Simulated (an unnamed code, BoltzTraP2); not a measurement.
# Carriers in KLuO2 (invented, CuAu-ordered zincblende type), part 2 of 3

Wanted: the gap, valleys, effective masses and constant-relaxation-time transport of KLuO2 (invented, CuAu-ordered zincblende type).

unnamed code; DFT LDA, scalar-relativistic, plane waves, PAW.

So far, gap on the ground-state mesh (eV): step 2 (a first look on a coarse mesh) 1.36; step 3 (relaxing cell and atoms, k-mesh 6×6×4) 2.78.

## (4) Relaxation

Band edges move by tens of meV for each per cent of volume, so cell and ions are relaxed before anything is read from the bands.

File input.yaml:

```yaml
crystal:
  lattice:
    - [3.4854095281, 0.0, 0.0]
    - [0.0, 3.4854095281, 0.0]
    - [0.0, 0.0, 6.0061090179]
  atoms:
    - { symbol: K, position: [0.0, 0.0, 0.0] }
    - { symbol: Lu, position: [0.5, 0.5, 0.5] }
    - { symbol: O, position: [0.0, 0.5, 0.3126118251] }
    - { symbol: O, position: [0.5, 0.0, 0.6873881749] }
kpoints:
  mp_grid: { grid: [8, 8, 4] }
hamiltonian:
  xc: lda
scf:
  occupations: { method: gaussian, width: 0.02 }
output:
  forces: true
  stress: true
  eigenvalues: true
  write_density: true
  write_potential: true
  elf: true
  volumetric_format: npy
relax:
  adjacent_minimum: "off"
  f_tol: 0.005
  max_steps: 80
  cell: { stress_tol: 0.05 }
```

Command:

```sh
dft run input.yaml --threads 2 --pin off --max-ram 5120MiB --backend cpu --events-out ev --progress --plain --runs-dir out
```

Numbers of over 12 decimals in the logs are rounded to 6 here.

The log of the run:

```text
[...]
Crystal: 4 atoms, lattice volume = 72.963 Å³
Basis set: ecut = 420 eV, 1409 PW (Γ)
Bands: 28, of which v1, the nominal top of the filled ones, is band 23 counted from 1 (22 counted from 0)
Symmetry: 8 space group operations
[...]
k-points: 45 of 256 (time reversal used)
[...]
SCF iter   1: F=—  HF=-17105.296192 eV  |F-HF|=—  |Δ(HF+E_count)|=         —  Δρ=1.63e-2  dr2=1.93e-1  ethr=1.77e-3  ⟨swp⟩=7.6  Hψ=7071  notcnv=0
[...]
SCF iter   8: F=-17105.249699 eV  HF=-17105.249699 eV  |F-HF|=3.74e-8  |Δ(HF+E_count)|=   5.89e-9  Δρ=8.00e-6  dr2=2.06e-8  ethr=1.04e-10  ⟨swp⟩=9.6  Hψ=9668  notcnv=0
SCF 1 converged in 8 iterations: F = -17105.249699 eV  dr2 = 2.06e-8
[...]
relax step   1: F+E_penalty+E_count = -17105.24969855 eV  Δ(F+E_penalty+E_count) = +0.000e0 eV  max|allowed force component| = 6.999e-3 eV/Å  Δτ_max = 0.0000 Å  P = -0.006 GPa  Ω = 72.963 Å³  (8 SCF iters, dr2 threshold 1.00e-7 eV, accepted)
Crystal: 4 atoms, lattice volume = 72.926 Å³
[...]
SCF iter   6: F=-17105.249823 eV  HF=-17105.249823 eV  |F-HF|=5.09e-11  |Δ(HF+E_count)|=   2.45e-9  Δρ=6.90e-7  dr2=1.27e-10  ethr=6.66e-12  ⟨swp⟩=7.5  Hψ=9651  notcnv=0
SCF 2 converged in 6 iterations: F = -17105.249823 eV  dr2 = 1.27e-10
relax step   2: F+E_penalty+E_count = -17105.24982261 eV  Δ(F+E_penalty+E_count) = -1.241e-4 eV  max|allowed force component| = 2.707e-3 eV/Å  Δτ_max = 0.0009 Å  P = +0.010 GPa  Ω = 72.926 Å³  energy of the carried Pulay correction = +1.145e-4 eV  (6 SCF iters, dr2 threshold 3.06e-9 eV, accepted)
[...]
SCF iter   1: F=—  HF=-17105.249661 eV  |F-HF|=—  |Δ(HF+E_count)|=         —  Δρ=9.47e-6  dr2=1.14e-8  ethr=1.34e-7  ⟨swp⟩=4.0  Hψ=11937  notcnv=0
eigensolver tolerance schedule: the retry pair's looser diagonalisation over-reported the residual by 5417.68 of it (diagonalisation noise at 0.31 of the residual, at the tolerance the schedule requests for it); recorded, not acted on — ethr = c·dr2/N_el stays at c = 1.0e-1
[...]
SCF iter   2: F=—  HF=-17105.249660 eV  |F-HF|=—  |Δ(HF+E_count)|=   8.11e-7  Δρ=5.43e-6  dr2=9.80e-9  ethr=2.48e-11  ⟨swp⟩=3.5  Hψ=3569  notcnv=0
[...]
SCF iter   6: F=-17105.249660 eV  HF=-17105.249660 eV  |F-HF|=1.09e-11  |Δ(HF+E_count)|=  7.28e-12  Δρ=1.43e-7  dr2=6.87e-12  ethr=1.00e-12  ⟨swp⟩=8.1  Hψ=8239  notcnv=0
SCF 3 converged in 6 iterations: F = -17105.249660 eV  dr2 = 6.87e-12
relax step   3: F+E_penalty+E_count = -17105.24966016 eV  Δ(F+E_penalty+E_count) = +1.625e-4 eV  max|allowed force component| = 2.744e-3 eV/Å  Δτ_max = 0.0000 Å  P = +0.008 GPa  Ω = 72.926 Å³  stress off target by 8.98e-3 GPa  SCF on the basis re-selected at this cell (its energy is not comparable with the rows above)  (6 SCF iters)
[...]
SCF converged after 6 iterations
Free energy (F): -17105.249660 eV
[...]
Internal energy: -17105.249660 eV  (E = F + TS)
E sigma→0 (E₀):  -17105.249660 eV
Fermi energy:    7.847961 eV
[...]
--- Forces (eV/Å), atoms counted from 1 ---
  atom   1  K     -0.00000000     0.00000000    -0.00000000
  atom   2  Lu    -0.00000000     0.00000000     0.00000000
  atom   3  O      0.00000000     0.00000000     0.00274410
  atom   4  O      0.00000000     0.00000000    -0.00274410
  max |Σ_I F_I| component: 1.94e-16 eV/Å
--- Stress (GPa, compression-positive) ---
        0.008976       0.000000      -0.000000
        0.000000       0.008976       0.000000
       -0.000000       0.000000       0.005857
  P = ⅓ Tr σ = 0.0079 GPa (0.079 kbar)
--- Band table (eV; the first three rows and the last of 45) ---
  k-point 0: bands = [... 19 lower, 5.4650, 5.4650, 6.4541, 6.4541, 9.2362, 11.7068, 12.7527, 13.9442, ... 1 higher]
  k-point 1: bands = [... 19 lower, 5.4788, 5.4788, 6.4150, 6.4150, 9.6975, 11.7325, 12.4477, 13.5023, ... 1 higher]
  k-point 2: bands = [... 19 lower, 5.4942, 5.4942, 6.3746, 6.3746, 10.7254, 10.8585, 12.6718, 12.9363, ... 1 higher]
  k-point 44: bands = [... 19 lower, 5.5583, 6.1116, 6.2708, 6.2708, 11.1315, 11.1315, 11.7090, 13.8497, ... 1 higher]
--- Relaxed structure (2 steps of the walk, 2 accepted, 1 SCFs on fresh bases) ---
[...]
cell:  # Å, volume = 72.9255 Å³
    - [3.485743, 0.0, 0]
    - [0.0, 3.485743, 0.0]
    - [0, 0.0, 6.001900]
  atoms:
    - { symbol: K, position: [0, 0.0, 0.0] }
    - { symbol: Lu, position: [0.500000, 0.500000, 0.5] }
    - { symbol: O, position: [0, 0.500000, 0.312464] }
    - { symbol: O, position: [0.500000, 0.0, 0.687536] }
```

The job ended after 17 s (2 threads of AMD EPYC 9R45, shared host; peak memory 0.43 GiB).

Little changed from the start: no atom moved by 0.005 Å and no cell edge by 0.1 %.

This step gave:

```yaml
pressure: 0.007936 GPa
volume_per_atom: 18.23 Å³
gap_on_the_ground_state_mesh: 2.776 eV
direct_gap_on_the_ground_state_mesh: 2.782 eV
```

ELF in the ac plane at fractional y = 0.000, with atoms of K and O within 0.2 Å of it. It is the smooth field of the valence electrons, not physical close to the nuclei.

Ten even steps from '_' (0.01) to '@' (0.87), each cell a mean:
```
##%%@@@@++..______::**@@@@%%
@@@@@@##::____..____--%%@@@@
@@@@##--....--==--....==%%@@
##++--....++##%%##==....--**
....__::++%%@@@@@@%%==..__..
____..==%%@@%%%%@@@@##--..__
____--##@@@@**==##@@%%**::__
__..==##@@%%**--**@@%%**--__
__..--##%%@@%%##%%@@%%**--__
____::++%%@@@@@@@@%%##++::__
____..--**##%%%%%%##++--..__
______..--==++++++==--..____
________..::::--::::..______
____________......__________
____________________________
____________________________
____________________________
____________________________
....______________________..
**++==::____________..::==++
@@@@%%**--________..==##%%@@
@@@@@@@@**::______::##@@@@@@
%%@@@@@@##--______--%%@@@@@@
**%%@@@@##::______--%%@@@@##
```
Columns run along a (3.5 Å), rows up along c (6.0 Å). Atoms in or near the plane, at fractional coordinates: K at (0.00, 0.00), O at (0.50, 0.69).

Electrostatic potential energy in the ac plane at fractional y = 0.000, with atoms of K and O within 0.2 Å of it. With pseudopotentials it is smooth inside the atoms' cores, unlike the true potential.

Ten even steps from '0' (-39 eV) to '9' (13 eV), each cell a mean:
```
00258999987410
11368999998631
44689999998764
77899999999987
99999876799999
99998521369999
99997300148999
99997300038999
99998411259999
99999854689999
99999999999999
99999999999999
99999999999999
99999999999999
99999999999999
99999999999999
99999999999999
99999999999999
99999999999999
88899999999888
55788999998865
12478999988632
00258899987410
00147899987400
```
Columns run along a (3.5 Å; values clipped at the 3rd and 97th percentile), rows up along c (6.0 Å). Atoms in or near the plane, at fractional coordinates: K at (0.00, 0.00), O at (0.50, 0.69).

Valence density in the ac plane at fractional y = 0.000, with atoms of K and O within 0.2 Å of it. It is the smooth field of the valence electrons, not physical close to the nuclei.

Ten even steps from '0' (0.0 e/Å³) to '9' (7.1 e/Å³), each cell a mean:
```
55310000000245
43210000000124
21100000000012
00000000000000
00000112100000
00001245420000
00001489731000
00001489731000
00001256520000
00000123210000
00000000000000
00000000000000
00000000000000
00000000000000
00000000000000
00000000000000
00000000000000
00000000000000
00000000000000
00000000000000
11000000000011
43200000000123
55310000000135
55410000000245
```
Columns run along a (3.5 Å), rows up along c (6.0 Å). Atoms in or near the plane, at fractional coordinates: K at (0.00, 0.00), O at (0.50, 0.69).

## (5) Tight relaxation

The runs that follow take small differences, which need a base closer to rest than an ordinary relaxation gives.

File input.yaml:

```yaml
crystal:
  lattice:
    - [3.4857431978, 0.0, 0.0]
    - [0.0, 3.4857431978, 0.0]
    - [0.0, 0.0, 6.0019001934]
  atoms:
    - { symbol: K, position: [0.0, 0.0, 0.0] }
    - { symbol: Lu, position: [0.5, 0.5, 0.5] }
    - { symbol: O, position: [0.0, 0.5, 0.3124641532] }
    - { symbol: O, position: [0.5, 0.0, 0.6875358468] }
kpoints:
  mp_grid: { grid: [8, 8, 4] }
hamiltonian:
  xc: lda
scf:
  occupations: { method: fixed }
output:
  forces: true
  stress: true
  eigenvalues: true
relax:
  adjacent_minimum: "off"
  f_tol: 0.001
  max_steps: 60
  cell: { stress_tol: 0.01 }
```

The log of the run:

```text
[...]
Crystal: 4 atoms, lattice volume = 72.926 Å³
Basis set: ecut = 420 eV, 1409 PW (Γ)
Bands: 28, of which v1, the nominal top of the filled ones, is band 23 counted from 1 (22 counted from 0)
Symmetry: 8 space group operations
[...]
k-points: 45 of 256 (time reversal used)
[...]
--- Relaxed structure (3 steps of the walk, 3 accepted, 1 SCFs on fresh bases) ---
[...]
cell:  # Å, volume = 72.9407 Å³
    - [3.486122, 0, 0]
    - [0, 3.486122, 0.0]
    - [0, 0.0, 6.001847]
  atoms:
    - { symbol: K, position: [0, 0, 0.0] }
    - { symbol: Lu, position: [0.500000, 0.500000, 0.5] }
    - { symbol: O, position: [0, 0.500000, 0.312516] }
    - { symbol: O, position: [0.500000, 0, 0.687484] }
[key lines of the parts left out:]
SCF converged after 7 iterations
Free energy (F): -17105.249622 eV
Fermi energy:    6.457832 eV
P = ⅓ Tr σ = 0.0008 GPa (0.008 kbar)
```

It took 19 s on 2 threads; peak memory 0.43 GiB; 23 s of CPU time.

Little changed from the start: no atom moved by 0.005 Å and no cell edge by 0.1 %.

Numbers from this step:

- free energy: -17105.2496 eV
- pressure: 8.33e-4 GPa
- volume per atom: 18.24 Å³
- gap on the ground-state mesh: 2.775 eV
- direct gap on the ground-state mesh: 2.781 eV

## (6) Band mesh and path

A mesh of 16×16×10 points at fixed density shows where the extrema lie and feeds the interpolation.

File input.yaml:

```yaml
crystal:
  lattice:
    - [3.4861215054, 0.0, 0.0]
    - [0.0, 3.4861215054, 0.0]
    - [0.0, 0.0, 6.0018474512]
  atoms:
    - { symbol: K, position: [0.0, 0.0, 0.0] }
    - { symbol: Lu, position: [0.5, 0.5, 0.5] }
    - { symbol: O, position: [0.0, 0.5, 0.3125161673] }
    - { symbol: O, position: [0.5, 0.0, 0.6874838327] }
kpoints:
  mp_grid: { grid: [8, 8, 4] }
  band_path:
    path:
      - [[0.0, 0.0, 0.0], [0.0, 0.5, 0.0], [0.5, 0.5, 0.0], [0.0, 0.0, 0.0], [0.0, 0.0, 0.5], [0.0, 0.5, 0.5], [0.5, 0.5, 0.5], [0.0, 0.0, 0.5]]
      - [[0.0, 0.5, 0.0], [0.0, 0.5, 0.5]]
      - [[0.5, 0.5, 0.0], [0.5, 0.5, 0.5]]
    npoints: 8
hamiltonian:
  xc: lda
scf:
  occupations: { method: gaussian, width: 0.01 }
  n_extra_bands: 10
output:
  eigenvalues: true
  boltztrap: { nscf_kmesh: [16, 16, 10] }
checkpoint:
  read: start.run
  write: ck
  compress: false
  write_wavefunctions: false
  write_every: 100000
```

The log of the run:

```text
[...]
Crystal: 4 atoms, lattice volume = 72.941 Å³
Basis set: ecut = 420 eV, 1409 PW (Γ)
Bands: 33, of which v1, the nominal top of the filled ones, is band 23 counted from 1 (22 counted from 0)
Symmetry: 8 space group operations
[...]
k-points: 45 of 256 (time reversal used)
[...]
SCF iter   2: F=-17105.249622 eV  HF=-17105.249622 eV  |F-HF|=2.19e-9  |Δ(HF+E_count)|=   5.98e-8  Δρ=1.89e-6  dr2=1.73e-9  ethr=3.36e-12  ⟨swp⟩=8.5  Hψ=8571  notcnv=0
SCF 1 converged in 2 iterations: F = -17105.249622 eV  dr2 = 1.73e-9
[...]
NSCF: frozen V_eff on 75 k-points
[...]
SCF converged after 2 iterations
Free energy (F): -17105.249622 eV
[...]
Internal energy: -17105.249622 eV  (E = F + TS)
E sigma→0 (E₀):  -17105.249622 eV
Fermi energy:    7.845424 eV
[...]
--- Band table (eV; the first three rows and the last of 45) ---
  k-point 0: bands = [... 19 lower, 5.4629, 5.4629, 6.4518, 6.4518, 9.2330, 11.7051, 12.7508, 13.9429, ... 6 higher]
  k-point 1: bands = [... 19 lower, 5.4767, 5.4767, 6.4128, 6.4128, 9.6943, 11.7301, 12.4460, 13.5020, ... 6 higher]
  k-point 2: bands = [... 19 lower, 5.4921, 5.4921, 6.3725, 6.3725, 10.7225, 10.8547, 12.6712, 12.9360, ... 6 higher]
  k-point 44: bands = [... 19 lower, 5.5563, 6.1099, 6.2692, 6.2692, 11.1290, 11.1290, 11.7053, 13.8499, ... 6 higher]
```

Wall time 20 s (2 threads); peak memory 0.59 GiB; 31 s of CPU time.

Electronic bands along the path, in eV, zero at the Fermi level of the run; v1 is the highest filled band, c1 the lowest empty one:

```csv
point,v4,v3,v2,v1,c1,c2,c3,c4
Γ,-2.38,-2.38,-1.39,-1.39,1.39,3.86,4.91,6.10
halfway,-2.37,-2.33,-1.78,-1.59,2.73,3.91,5.30,6.41
X,-2.43,-2.26,-1.81,-1.71,3.85,4.42,6.18,6.31
halfway,-2.21,-2.17,-1.62,-1.55,3.77,4.11,4.25,6.11
M,-2.13,-1.59,-1.59,-1.39,3.36,3.36,3.91,5.96
halfway,-2.31,-2.14,-2.09,-1.47,3.66,3.85,4.60,5.85
Γ,-2.38,-2.38,-1.39,-1.39,1.39,3.86,4.91,6.10
halfway,-2.37,-2.37,-1.43,-1.43,1.85,3.88,4.60,5.66
Z,-2.35,-2.35,-1.47,-1.47,2.88,3.01,4.83,5.09
halfway,-2.48,-2.31,-1.71,-1.65,3.58,3.75,5.22,5.60
R,-2.43,-2.27,-1.83,-1.57,4.11,4.64,5.90,6.31
halfway,-2.29,-2.12,-1.87,-1.56,3.73,3.93,5.12,5.75
A,-2.29,-1.74,-1.58,-1.58,3.28,3.28,3.86,6.00
halfway,-2.38,-2.27,-1.94,-1.69,3.59,4.45,5.16,5.63
Z,-2.35,-2.35,-1.47,-1.47,2.88,3.01,4.83,5.09
jump to X,-2.43,-2.26,-1.81,-1.71,3.85,4.42,6.18,6.31
halfway,-2.43,-2.27,-1.82,-1.64,3.97,4.52,6.13,6.30
R,-2.43,-2.27,-1.83,-1.57,4.11,4.64,5.90,6.31
jump to M,-2.13,-1.59,-1.59,-1.39,3.36,3.36,3.91,5.96
halfway,-2.19,-1.58,-1.58,-1.55,3.32,3.32,3.89,5.98
A,-2.29,-1.74,-1.58,-1.58,3.28,3.28,3.86,6.00
```

On this path the gap is nearly direct (within 0.01 eV), 2.78 eV, with the valence top at M and the conduction bottom at Γ.

## (7) Curvature at the band edges

Central differences along 13 directions give the curvature at each extremum. Two step lengths are used, which the caption names.

input.yaml, the sections that differ from step 6:

```yaml
kpoints:
  mp_grid: { grid: [8, 8, 4] }
output:
  eigenvalues: true
  eigenstates:
    kpoints:
      - [0.0, 0.0, 0.0]
      - [0.004438668, 0.0, 0.0]
      - [0.0, 0.004438668, 0.0]
      - [0.0, 0.0, 0.00764179]
      - [0.003138612, 0.003138612, 0.0]
      - [0.003138612, -0.003138612, 0.0]
      - [0.003138612, 0.0, 0.005403561]
      - [0.003138612, 0.0, -0.005403561]
      [... 151 more points cut here ...]
# crystal, hamiltonian, scf, checkpoint: as in step 6
```

The log of the run:

```text
[...]
Crystal: 4 atoms, lattice volume = 72.941 Å³
Basis set: ecut = 420 eV, 1409 PW (Γ)
Bands: 33, of which v1, the nominal top of the filled ones, is band 23 counted from 1 (22 counted from 0)
Symmetry: 8 space group operations
[...]
k-points: 45 of 256 (time reversal used)
[...]
SCF iter   2: F=-17105.249622 eV  HF=-17105.249622 eV  |F-HF|=2.19e-9  |Δ(HF+E_count)|=   5.98e-8  Δρ=1.89e-6  dr2=1.73e-9  ethr=3.36e-12  ⟨swp⟩=8.5  Hψ=8571  notcnv=0
SCF 1 converged in 2 iterations: F = -17105.249622 eV  dr2 = 1.73e-9
[...]
SCF converged after 2 iterations
Free energy (F): -17105.249622 eV
[...]
Internal energy: -17105.249622 eV  (E = F + TS)
E sigma→0 (E₀):  -17105.249622 eV
Fermi energy:    7.845424 eV
[...]
--- Band table (eV; the first three rows and the last of 45) ---
  k-point 0: bands = [... 19 lower, 5.4629, 5.4629, 6.4518, 6.4518, 9.2330, 11.7051, 12.7508, 13.9429, ... 6 higher]
  k-point 1: bands = [... 19 lower, 5.4767, 5.4767, 6.4128, 6.4128, 9.6943, 11.7301, 12.4460, 13.5020, ... 6 higher]
  k-point 2: bands = [... 19 lower, 5.4921, 5.4921, 6.3725, 6.3725, 10.7225, 10.8547, 12.6712, 12.9360, ... 6 higher]
  k-point 44: bands = [... 19 lower, 5.5563, 6.1099, 6.2692, 6.2692, 11.1290, 11.1290, 11.7053, 13.8499, ... 6 higher]
```

It took 12 s on 2 threads; peak memory 0.5 GiB; 18 s of CPU time.

Numbers from this step:

* gap: 2.775 eV
* least direct gap at the extrema: 2.781 eV

Principal masses from central differences at 0.008 and 0.03 1/Å; none where several bands meet, where no mass tensor could be fitted or where the gap at the point is too small for a parabola. Band extrema:

```
      band  point    k1    k2  k3  valleys in the zone  degeneracy  E - E_VBM (eV)  direct gap there (eV)  m1 (m_e)  m2 (m_e)  m3 (m_e)  DOS mass of one valley (m_e)  conductivity mass (m_e)  non-parabolicity (1/eV)
conduction      Γ     0     0   0                    1           1           2.775                  2.781     0.427     0.427     0.525                         0.457                    0.455                        -
   valence      M  -0.5  -0.5   0                    1           1               0                  4.748      1.36      5.68      5.68                          3.53                     2.76                        -
   valence      Γ     0     0   0                    1           2          -0.006                  2.781         -         -         -                             -                        -                        -
```

Cartesian directions of the cell. Directional masses, by row:

```csv
band,point,branch from the edge,offset from the edge (eV),m along 100 (m_e),m along 010 (m_e),m along 001 (m_e),m along 110 (m_e),m along 101 (m_e),m along 011 (m_e),m along 111 (m_e)
conduction,Γ,1,0,0.427,0.427,0.525,0.427,0.471,0.471,0.455
valence,M,1,0,5.55,5.55,1.34,5.6,2.21,2.21,2.78
valence,Γ,1,0,3.21,3.21,5.56,11,4.01,4.01,8.26
valence,Γ,2,0,1.4,1.4,5.56,1.08,2.23,2.23,1.47
```

Band alignment, in eV, zero at the valence-band maximum:

```csv
,energy (eV)
conduction Γ,2.77
valence M,0.00
valence Γ,-0.01
valence Γ,-0.01
```

The refined gap is 2.775 eV, within a few meV of the value on the ground-state mesh. Spin–orbit coupling is left out, and with these heavy atoms it can move the edges and change the masses.

[end of part 2 of 3]

[Launcher and loader lines and one remark on files are left out of these logs.]

[Logs are printed without paths, hosts, clocks, repeated set-up lines and the standing remarks that a program may print on its own settings, such as how far it seeks lower states.]

[Hosts, paths, dates, database ids (printed as entryN), source tags and the programs' standing remarks are cut or masked in the printed files.]
